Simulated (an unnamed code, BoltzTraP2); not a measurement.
# Carriers in NaCuI2 (invented, CuAu-ordered zincblende type)

Aim: where do the bands of NaCuI2 (invented, CuAu-ordered zincblende type) have their extrema, how heavy are electrons and holes, and what Seebeck coefficient follows?

Program: the unnamed code. Level of theory: DFT PBEsol, scalar-relativistic, plane waves, PAW. Results are calculated unless marked as measured.

### 1. The starting structure

It takes space group P-4m2 (No. 115, tetragonal). Conventional cell: a = 4.709 Å, b = 4.709 Å, c = 6.659 Å, α = 90.00°, β = 90.00°, γ = 90.00°. Nearest to Na lie 4 I at 2.88 Å. Cu has 4 I at 2.88 Å nearest. I has 2 Na at 2.88 Å and 2 Cu at 2.88 Å nearest. Farther neighbours and most contacts between anions are not listed.

### 2. A first look on a coarse mesh

A cheap first run: it tells metal from semiconductor and sets the mesh and the occupations of what follows.

input.yaml

```yaml
crystal:
  lattice:
    - [4.70857, 0.0, 0.0]
    - [0.0, 4.70857, 0.0]
    - [0.0, 0.0, 6.65893]
  atoms:
    - { symbol: Na, position: [0.0, 0.0, 0.0] }
    - { symbol: Cu, position: [0.5, 0.5, 0.5] }
    - { symbol: I, position: [0.0, 0.5, 0.25] }
    - { symbol: I, position: [0.5, 0.0, 0.75] }
kpoints:
  mp_grid: { grid: [4, 4, 4] }
hamiltonian:
  xc: pbesol
scf:
  occupations: { method: gaussian, width: 0.1 }
output:
  forces: true
  stress: true
  eigenvalues: true
```

The run is started by

```bash
$ dft run input.yaml --threads 2 --pin off --max-ram 5120MiB --backend cpu --events-out ev --progress --plain --runs-dir out
```

Numbers of over 12 decimals in the logs are rounded to 6 here.

The program printed:

```text
Engine: dft, aarch64-unknown-linux-gnu
Pseudopotentials: kind: paw
Pseudopotential: Na, paw, valence charge 9, recommended cutoff 420 eV (normal), Na.paw
Pseudopotential: Cu, paw, valence charge 19, recommended cutoff 420 eV (normal), Cu.paw
Pseudopotential: I, paw, valence charge 17, recommended cutoff 420 eV (normal), I.paw
Functional definition: PBEsol
  exchange = pbesol_x
  correlation = pbesol_c
Crystal: 4 atoms, lattice volume = 147.633 Å³
Basis set: ecut = 420 eV, 2887 PW (Γ), exchange–correlation on 64×64×90 points (8 copies of the dense FFT grid, shifted against one another)
Bands: 38, of which v1, the nominal top of the filled ones, is band 31 counted from 1 (30 counted from 0)
Symmetry: 8 space group operations
Space group: P-4m2 (ITA 115), of the structure as read, at distance tolerance 5.3e-5 Å
k-points: 18 of 64 (time reversal used)
Non-local potential: Na, projectors of the file, l = 0: 3, l = 1: 2, l = 2: 1
Non-local potential: Cu, projectors of the file, l = 0: 3, l = 1: 2, l = 2: 3, l = 3: 1
Non-local potential: I, projectors of the file, l = 0: 2, l = 1: 2, l = 2: 2, l = 3: 2
PAW form: soft (Blöchl's): semilocal exchange-correlation on the pseudo side does not see the compensation charge
PAW frozen core: Na, regenerated for the run's functional, and the local potential with it (the file was generated under x = pbe(κ = 0.804, μ = 0.219515), c = pbe(β = 0.066725))
PAW frozen core: Cu, regenerated for the run's functional, and the local potential with it (the file was generated under x = pbe(κ = 0.804, μ = 0.219515), c = pbe(β = 0.066725))
PAW frozen core: I, regenerated for the run's functional, and the local potential with it (the file was generated under x = pbe(κ = 0.804, μ = 0.219515), c = pbe(β = 0.066725))
PAW one-centre angular grid: Na, 110 points (default); XC on 64 Gauss nodes
PAW one-centre angular grid: Cu, 590 points (default); XC on 64 Gauss nodes
PAW one-centre angular grid: I, 590 points (default); XC on 64 Gauss nodes
Initial density: superposition of atomic densities (neutral atoms: chi_scale 0, normalization atom), corrected by the library's trained network
Initial wavefunctions: pseudopotential atomic-orbital guess
Functional: x = pbesol(κ = 0.804, μ = 0.123457), c = pbesol(β = 0.046)
SCF iter   1: F=—  HF=-22931.003867 eV  |F-HF|=—  |Δ(HF+E_count)|=         —  Δρ=4.53e-3  dr2=1.84e-2  ethr=1.77e-3  ⟨swp⟩=8.7  Hψ=3153  notcnv=0
preconditioner: auto → Resta (q_TF=auto, 2.361 Å⁻¹)  ε∞=4.4  [insulator: Δε(μ)=1.378 eV  Ē_g=8.494 eV  σ=0.100 eV  W_gap=1.00  n_scr=36 (ndim 8)  ℏωp=15.6 eV  f_vac=0.257  D(μ)=0.00/eV (n_scr^D=0)  ε∞_Penn≈4.4]
SCF iter   2: F=—  HF=-22931.001059 eV  |F-HF|=—  |Δ(HF+E_count)|=   2.81e-3  Δρ=2.77e-3  dr2=1.03e-2  ethr=2.97e-5  ⟨swp⟩=2.0  Hψ=1424  notcnv=0  defer=4
SCF iter   3: F=—  HF=-22930.998461 eV  |F-HF|=—  |Δ(HF+E_count)|=   2.60e-3  Δρ=1.22e-3  dr2=2.09e-3  ethr=1.67e-5  ⟨swp⟩=2.0  Hψ=1192  notcnv=0  defer=2
automatic band count: iteration 3 solves 37 bands in place of 38: the levels show a gap, and the empty bands left out lie too high to hold charge; the band table lists the bands solved (type scf.n_extra_bands for more)
SCF iter   4: F=—  HF=-22930.998129 eV  |F-HF|=—  |Δ(HF+E_count)|=   3.32e-4  Δρ=2.69e-4  dr2=1.65e-4  ethr=3.36e-6  ⟨swp⟩=2.0  Hψ=834  notcnv=0  defer=2
SCF iter   5: F=—  HF=-22930.998168 eV  |F-HF|=—  |Δ(HF+E_count)|=   3.91e-5  Δρ=8.59e-5  dr2=2.21e-5  ethr=2.66e-7  ⟨swp⟩=2.0  Hψ=758  notcnv=0  defer=2
SCF iter   6: F=—  HF=-22930.998163 eV  |F-HF|=—  |Δ(HF+E_count)|=   4.75e-6  Δρ=3.69e-5  dr2=2.13e-6  ethr=3.57e-8  ⟨swp⟩=2.0  Hψ=886  notcnv=0  defer=2
SCF iter   7: F=—  HF=-22930.998166 eV  |F-HF|=—  |Δ(HF+E_count)|=   2.52e-6  Δρ=8.77e-6  dr2=1.85e-7  ethr=3.44e-9  ⟨swp⟩=3.0  Hψ=1153  notcnv=0  defer=2
SCF iter   8: F=-22930.998166 eV  HF=-22930.998166 eV  |F-HF|=2.30e-9  |Δ(HF+E_count)|=   4.04e-7  Δρ=6.62e-6  dr2=5.95e-8  ethr=1.61e-10  ⟨swp⟩=9.4  Hψ=3145  notcnv=0
SCF 1 converged in 8 iterations: F = -22930.998166 eV  dr2 = 5.95e-8
  greatest PAW one-centre occupation: 1.000 electrons in one spin orbital (limit 2), on the Cu atom at site 1 (counted from 0), in its partial waves of l = 0
SCF converged after 8 iterations
Free energy (F): -22930.998166 eV
Harris-Foulkes:  -22930.998166 eV  (|F-HF|=2.30e-9)
Internal energy: -22930.998166 eV  (E = F + TS)
E sigma→0 (E₀):  -22930.998166 eV
Fermi energy:    4.473077 eV
--- Per-component energies (eV) ---
  E_band       = -1605.929302
  E_kinetic    = 798.370083
  E_local      = -12171.867412  (includes V_loc(G=0)·N_el)
  E_nonlocal   = 351.747904
  E_hartree    = 5594.897599
  E_xc         = -376.543930
  E_vxc        = -415.002421  (∫ρ·V_xc dr)
  E_paw        = -11372.768154  (= ΣΔE_a)
  E_vpaw       = -1359.000263  (= ΣTr[D̂ρ^β])
  E_aug_tail   = 0.000271  (compensation charges beyond the density's cutoff)
  E_ewald      = -5755.919707
  E_core_change = 1.085180  (= ΣΔE_core)
  E_smearing   = -0.000000  (= −TS)
  E_closure    = 0.000000  (closes the sum)
  Σ components = -22930.998166   (vs F -22930.998166, Δ=0.00e0)
--- Forces (eV/Å), atoms counted from 1 ---
  atom   1  Na    -0.00000000     0.00000000     0.00000000
  atom   2  Cu     0.00000000     0.00000000     0.00000000
  atom   3  I      0.00000000     0.00000000     1.30174681
  atom   4  I      0.00000000     0.00000000    -1.30174681
  max |Σ_I F_I| component: 2.22e-16 eV/Å
--- Stress (GPa, compression-positive) ---
       -1.787739       0.000000      -0.000000
        0.000000      -1.787739       0.000000
       -0.000000       0.000000      -2.010427
  P = ⅓ Tr σ = -1.8620 GPa (-18.620 kbar)
--- Band table (eV; the first three rows and the last of 18) ---
  k-point 0: bands = [... 27 lower, 3.1312, 3.6687, 3.7527, 3.7527, 5.1886, 7.1802, 7.9952, 9.6631, ... 2 higher]
  k-point 1: bands = [... 27 lower, 3.1314, 3.5568, 3.7125, 3.7125, 5.7571, 7.3350, 8.1601, 9.3493, ... 2 higher]
  k-point 2: bands = [... 27 lower, 3.1315, 3.5004, 3.6727, 3.6727, 6.4221, 7.3502, 8.4621, 9.0186, ... 2 higher]
  k-point 17: bands = [... 27 lower, 3.1626, 3.1626, 3.2320, 3.3281, 7.5221, 8.4771, 8.4771, 9.9710, ... 2 higher]
```

Elapsed: 3.8 s, on 2 threads of Arm Neoverse V2, shared host; peak memory 0.39 GiB; 7.4 s of CPU time.

The column dr2 measures how far the density is from self-consistency, as an energy; F and HF (Harris–Foulkes) agree once it is small.

A gap read on the k-mesh alone can miss the band edges.

Numbers from this step:

```yaml
free_energy: -22930.9982 eV
pressure: -1.862 GPa
energy_per_atom: -5732.7495 eV
volume_per_atom: 36.91 Å³
vbm_k: 0, 0, 0
cbm_k: 0, 0, 0
gap_on_the_ground_state_mesh: 1.436 eV
direct_gap_on_the_ground_state_mesh: 1.436 eV
```

Force by atom:

```csv
atom,x (eV/Å),y (eV/Å),z (eV/Å),size
Na1,0.00,0.00,0.00,0.00
Cu2,0.00,0.00,0.00,0.00
I3,0.00,0.00,1.30,1.30
I4,0.00,0.00,-1.30,1.30
```

The cell starts stretched (-1.9 GPa), and the mesh shows a gap of 1.44 eV.

### 3. Rough relaxation

The start is far from rest, so a rough relaxation on the coarse mesh comes first.

input.yaml: that of step 2 with these lines changed.

```diff
@@ -20 +20,6 @@
   eigenvalues: true
+relax:
+  adjacent_minimum: "off"
+  f_tol: 0.05
+  max_steps: 80
+  cell: { stress_tol: 0.5 }
```

The program printed:

```text
[...]
Crystal: 4 atoms, lattice volume = 147.633 Å³
Basis set: ecut = 420 eV, 2887 PW (Γ), exchange–correlation on 64×64×90 points (8 copies of the dense FFT grid, shifted against one another)
Bands: 38, of which v1, the nominal top of the filled ones, is band 31 counted from 1 (30 counted from 0)
Symmetry: 8 space group operations
[...]
k-points: 18 of 64 (time reversal used)
[...]
SCF iter   1: F=—  HF=-22931.003867 eV  |F-HF|=—  |Δ(HF+E_count)|=         —  Δρ=4.53e-3  dr2=1.84e-2  ethr=1.77e-3  ⟨swp⟩=8.7  Hψ=3153  notcnv=0
[...]
SCF iter   8: F=-22930.998166 eV  HF=-22930.998166 eV  |F-HF|=1.80e-9  |Δ(HF+E_count)|=   4.07e-7  Δρ=6.61e-6  dr2=5.92e-8  ethr=1.61e-10  ⟨swp⟩=10.8  Hψ=3352  notcnv=0
SCF 1 converged in 8 iterations: F = -22930.998166 eV  dr2 = 5.92e-8
[...]
relax step   1: F+E_penalty+E_count = -22930.99816609 eV  Δ(F+E_penalty+E_count) = +0.000e0 eV  max|allowed force component| = 1.302e0 eV/Å  Δτ_max = 0.0000 Å  P = -1.862 GPa  Ω = 147.633 Å³  (8 SCF iters, dr2 threshold 1.00e-7 eV, accepted)
Crystal: 4 atoms, lattice volume = 143.223 Å³
Basis set: ecut = 420 eV, 2799 PW (Γ), exchange–correlation on 64×64×90 points (8 copies of the dense FFT grid, shifted against one another)
[...]
iter 1 solved again at ethr=1.81e-4 eV; its pass at ethr=3.10e-3 eV (dr2=1.12e-1 eV) is discarded
[...]
SCF iter   8: F=-22931.442442 eV  HF=-22931.442442 eV  |F-HF|=5.28e-8  |Δ(HF+E_count)|=   6.09e-7  Δρ=5.89e-6  dr2=4.24e-8  ethr=6.45e-10  ⟨swp⟩=10.8  Hψ=3254  notcnv=0
SCF 2 converged in 8 iterations: F = -22931.442442 eV  dr2 = 4.24e-8
relax step   2: F+E_penalty+E_count = -22931.44244173 eV  Δ(F+E_penalty+E_count) = -4.443e-1 eV  max|allowed force component| = 6.883e-1 eV/Å  Δτ_max = 0.1950 Å  P = -1.681 GPa  Ω = 143.223 Å³  energy of the carried Pulay correction = +6.482e-4 eV  (8 SCF iters, dr2 threshold 4.00e-7 eV, accepted)
Crystal: 4 atoms, lattice volume = 133.890 Å³
Basis set: ecut = 420 eV, 2613 PW (Γ), exchange–correlation on 64×64×90 points (8 copies of the dense FFT grid, shifted against one another)
[...]
SCF iter   8: F=-22931.595191 eV  HF=-22931.595191 eV  |F-HF|=5.47e-8  |Δ(HF+E_count)|=   1.84e-6  Δρ=1.05e-5  dr2=2.02e-7  ethr=6.45e-10  ⟨swp⟩=10.1  Hψ=3772  notcnv=0
SCF 3 converged in 8 iterations: F = -22931.595191 eV  dr2 = 2.02e-7
relax step   3: F+E_penalty+E_count = -22931.59519097 eV  Δ(F+E_penalty+E_count) = -1.527e-1 eV  max|allowed force component| = 3.017e-1 eV/Å  Δτ_max = 0.1956 Å  P = +0.525 GPa  Ω = 133.890 Å³  energy of the carried Pulay correction = +2.087e-3 eV  (8 SCF iters, dr2 threshold 4.00e-7 eV, accepted)
[...]
relax step   4: F+E_penalty+E_count = -22931.61353408 eV  Δ(F+E_penalty+E_count) = -1.834e-2 eV  max|allowed force component| = 2.435e-2 eV/Å  Δτ_max = 0.0559 Å  P = -0.226 GPa  Ω = 135.901 Å³  energy of the carried Pulay correction = +1.769e-3 eV  (7 SCF iters, dr2 threshold 4.00e-7 eV, accepted)
[...]
relax step   5: F+E_penalty+E_count = -22931.62031440 eV  Δ(F+E_penalty+E_count) = -6.780e-3 eV  max|allowed force component| = 1.121e-2 eV/Å  Δτ_max = 0.0011 Å  P = -0.120 GPa  Ω = 135.282 Å³  energy of the carried Pulay correction = +1.866e-3 eV  (8 SCF iters, accepted)
[...]
relax step   6: F+E_penalty+E_count = -22931.63034247 eV  Δ(F+E_penalty+E_count) = -1.003e-2 eV  max|allowed force component| = 9.657e-3 eV/Å  Δτ_max = 0.0102 Å  P = +0.111 GPa  Ω = 133.502 Å³  energy of the carried Pulay correction = +2.149e-3 eV  (9 SCF iters, accepted)
Basis set: ecut = 420 eV, 2663 PW (Γ), exchange–correlation on 60×60×96 points (8 copies of the dense FFT grid, shifted against one another)
[...]
SCF iter   8: F=-22931.627983 eV  HF=-22931.627983 eV  |F-HF|=0.00e0  |Δ(HF+E_count)|=   2.30e-8  Δρ=2.46e-7  dr2=2.06e-10  ethr=6.45e-12  ⟨swp⟩=4.6  Hψ=3194  notcnv=0
SCF 7 converged in 8 iterations: F = -22931.627983 eV  dr2 = 2.06e-10
relax step   7: F+E_penalty+E_count = -22931.62798266 eV  Δ(F+E_penalty+E_count) = +2.360e-3 eV  max|allowed force component| = 9.580e-3 eV/Å  Δτ_max = 0.0000 Å  P = +0.109 GPa  Ω = 133.502 Å³  stress off target by 1.33e-1 GPa  SCF on the basis re-selected at this cell (its energy is not comparable with the rows above)  (8 SCF iters)
basis re-selected at this cell: Δ(F+E_penalty+E_count) = +2.360e-3 eV, ΔP = -0.002 GPa vs the last step (what re-selecting the basis moved, of the pressure what is left beyond the Pulay correction that the steps carried, after the strain that the cell walked since its last selection, with what the two solves' SCF thresholds leave and, on support functions, any second-order correction that the steps lacked; it is no measure of the basis error at this ecutwfc). The dense FFT grid was sized anew with the basis: this SCF ran on 30×30×48 points, the steps before it on 32×32×45, so part of this shift can come from that change (see relax.cell in the input reference). [rest of the remark cut]
SCF converged after 8 iterations
Free energy (F): -22931.627983 eV
[...]
Internal energy: -22931.627983 eV  (E = F + TS)
E sigma→0 (E₀):  -22931.627983 eV
Fermi energy:    5.865587 eV
[...]
--- Forces (eV/Å), atoms counted from 1 ---
  atom   1  Na     0.00000000    -0.00000000    -0.00000000
  atom   2  Cu     0.00000000    -0.00000000    -0.00000000
  atom   3  I     -0.00000000     0.00000000     0.00957984
  atom   4  I     -0.00000000     0.00000000    -0.00957984
  max |Σ_I F_I| component: 5.55e-17 eV/Å
--- Stress (GPa, compression-positive) ---
        0.132504      -0.000000      -0.000000
       -0.000000       0.132504       0.000000
       -0.000000       0.000000       0.060554
  P = ⅓ Tr σ = 0.1085 GPa (1.085 kbar)
--- Band table (eV; the first three rows and the last of 18) ---
  k-point 0: bands = [... 27 lower, 3.8205, 4.9680, 5.0356, 5.0356, 6.6913, 8.1910, 9.0413, 10.9361, ... 3 higher]
  k-point 1: bands = [... 27 lower, 3.8304, 4.7149, 5.0031, 5.0031, 7.3362, 8.3624, 9.1211, 10.5850, ... 3 higher]
  k-point 2: bands = [... 27 lower, 3.8406, 4.5474, 4.9708, 4.9708, 8.1365, 8.4930, 9.4238, 9.6632, ... 3 higher]
  k-point 17: bands = [... 27 lower, 3.7656, 3.7656, 4.0049, 4.1877, 9.4113, 9.4113, 9.8780, 10.6074, ... 3 higher]
--- Relaxed structure (6 steps of the walk, 6 accepted, 1 SCFs on fresh bases) ---
  F+E_penalty+E_count = -22931.62798266 eV   max|allowed force component| = 9.580e-3 eV/Å   (the final SCF, on the basis selected at the relaxed cell)
  cell:  # Å, volume = 133.5017 Å³
    - [4.382519, 0, 0]
    - [0, 4.382519, 0.0]
    - [0, 0.0, 6.950871]
  atoms:
    - { symbol: Na, position: [0, 0, 0.0] }
    - { symbol: Cu, position: [0.500000, 0.500000, 0.5] }
    - { symbol: I, position: [0, 0.500000, 0.298568] }
    - { symbol: I, position: [0.500000, 0, 0.701432] }
```

Run time: 33 s. Hardware: 2 threads; peak memory 0.42 GiB.

Relaxation path:

```csv
step,energy less that of the first step (eV),largest force component (eV/Å),pressure (GPa),volume (Å³)
1,0.0000,1.3017,-1.86,147.63
2,-0.4443,0.6883,-1.68,143.22
3,-0.5970,0.3017,0.52,133.89
4,-0.6154,0.0244,-0.23,135.90
5,-0.6221,0.0112,-0.12,135.28
6,-0.6322,0.0097,0.11,133.50
7*,-0.6298,0.0096,0.11,133.50
```

Relaxation steps marked * repeat the geometry before them on a plane-wave basis chosen anew for their cell, so energy and pressure can jump there.

Forces are held to the 8 operations that the run works with; a distortion that breaks them can't arise in this run.

```csv
"conventional cell, symmetrised",before,after,change
a (Å),4.709,4.383,-6.9 %
b (Å),4.709,4.383,-6.9 %
c (Å),6.659,6.951,+4.4 %
volume (Å³/atom),36.91,33.38,-9.6 %
```

The atoms that moved most (Å, as changes of fractional coordinates times the final cell):

```csv
atom,dx,dy,dz,length
I3,0.000,0.000,0.338,0.338
I4,0.000,0.000,-0.338,0.338
```

Numbers from this step:

| Property | Result |
| --- | --- |
| free energy | -22931.6280 eV |
| pressure | 0.1085 GPa |
| energy per atom | -5732.9070 eV |
| volume per atom | 33.38 Å³ |
| gap on the ground-state mesh | 1.656 eV |
| direct gap on the ground-state mesh | 1.656 eV |

The relaxation ends with a largest force component of 0.0096 eV/Å and a pressure of 0.11 GPa.

### 4. Relaxing the structure

Gaps and masses hang on the geometry, which is therefore relaxed at this level first.

input.yaml

```yaml
crystal:
  lattice:
    - [4.3825194281, 0.0, 0.0]
    - [0.0, 4.3825194281, 0.0]
    - [0.0, 0.0, 6.9508714599]
  atoms:
    - { symbol: Na, position: [0.0, 0.0, 0.0] }
    - { symbol: Cu, position: [0.5, 0.5, 0.5] }
    - { symbol: I, position: [0.0, 0.5, 0.2985681229] }
    - { symbol: I, position: [0.5, 0.0, 0.7014318771] }
kpoints:
  mp_grid: { grid: [6, 6, 4] }
hamiltonian:
  xc: pbesol
scf:
  occupations: { method: gaussian, width: 0.02 }
output:
  forces: true
  stress: true
  eigenvalues: true
relax:
  adjacent_minimum: "off"
  f_tol: 0.005
  max_steps: 80
  cell: { stress_tol: 0.05 }
```

The program printed:

```text
[...]
Crystal: 4 atoms, lattice volume = 133.502 Å³
Basis set: ecut = 420 eV, 2663 PW (Γ), exchange–correlation on 60×60×96 points (8 copies of the dense FFT grid, shifted against one another)
Bands: 38, of which v1, the nominal top of the filled ones, is band 31 counted from 1 (30 counted from 0)
Symmetry: 8 space group operations
[...]
k-points: 30 of 144 (time reversal used)
[...]
--- Relaxed structure (2 steps of the walk, 2 accepted, 1 SCFs on fresh bases) ---
[...]
cell:  # Å, volume = 133.7481 Å³
    - [4.385135, 0.0, 0]
    - [0.0, 4.385135, 0.0]
    - [0, 0.0, 6.955393]
  atoms:
    - { symbol: Na, position: [0, 0.0, 0] }
    - { symbol: Cu, position: [0.5, 0.5, 0.500000] }
    - { symbol: I, position: [0, 0.5, 0.299064] }
    - { symbol: I, position: [0.5, 0.0, 0.700936] }
[key lines of the parts left out:]
SCF converged after 7 iterations
Free energy (F): -22931.643928 eV
Fermi energy:    5.840856 eV
P = ⅓ Tr σ = 0.0259 GPa (0.259 kbar)
```

Run time: 20 s. Hardware: 2 threads; peak memory 0.45 GiB; 40 s of CPU time.

Little changed from the start: no atom moved by 0.005 Å and no cell edge by 0.1 %.

This step gave:

| Quantity | Value |
| --- | --- |
| free energy | -22931.6439 eV |
| pressure | 0.02591 GPa |
| energy per atom | -5732.9110 eV |
| volume per atom | 33.44 Å³ |
| gap on the ground-state mesh | 1.654 eV |
| direct gap on the ground-state mesh | 1.654 eV |

(Part 1 of 3 ends here.)

[Launcher and loader lines and one remark on files are left out of these logs.]

[Logs are printed without paths, hosts, clocks, repeated set-up lines and the standing remarks that a program may print on its own settings, such as how far it seeks lower states.]

[Hosts, paths, dates, database ids (printed as entryN), source tags and the programs' standing remarks are cut or masked in the printed files.]
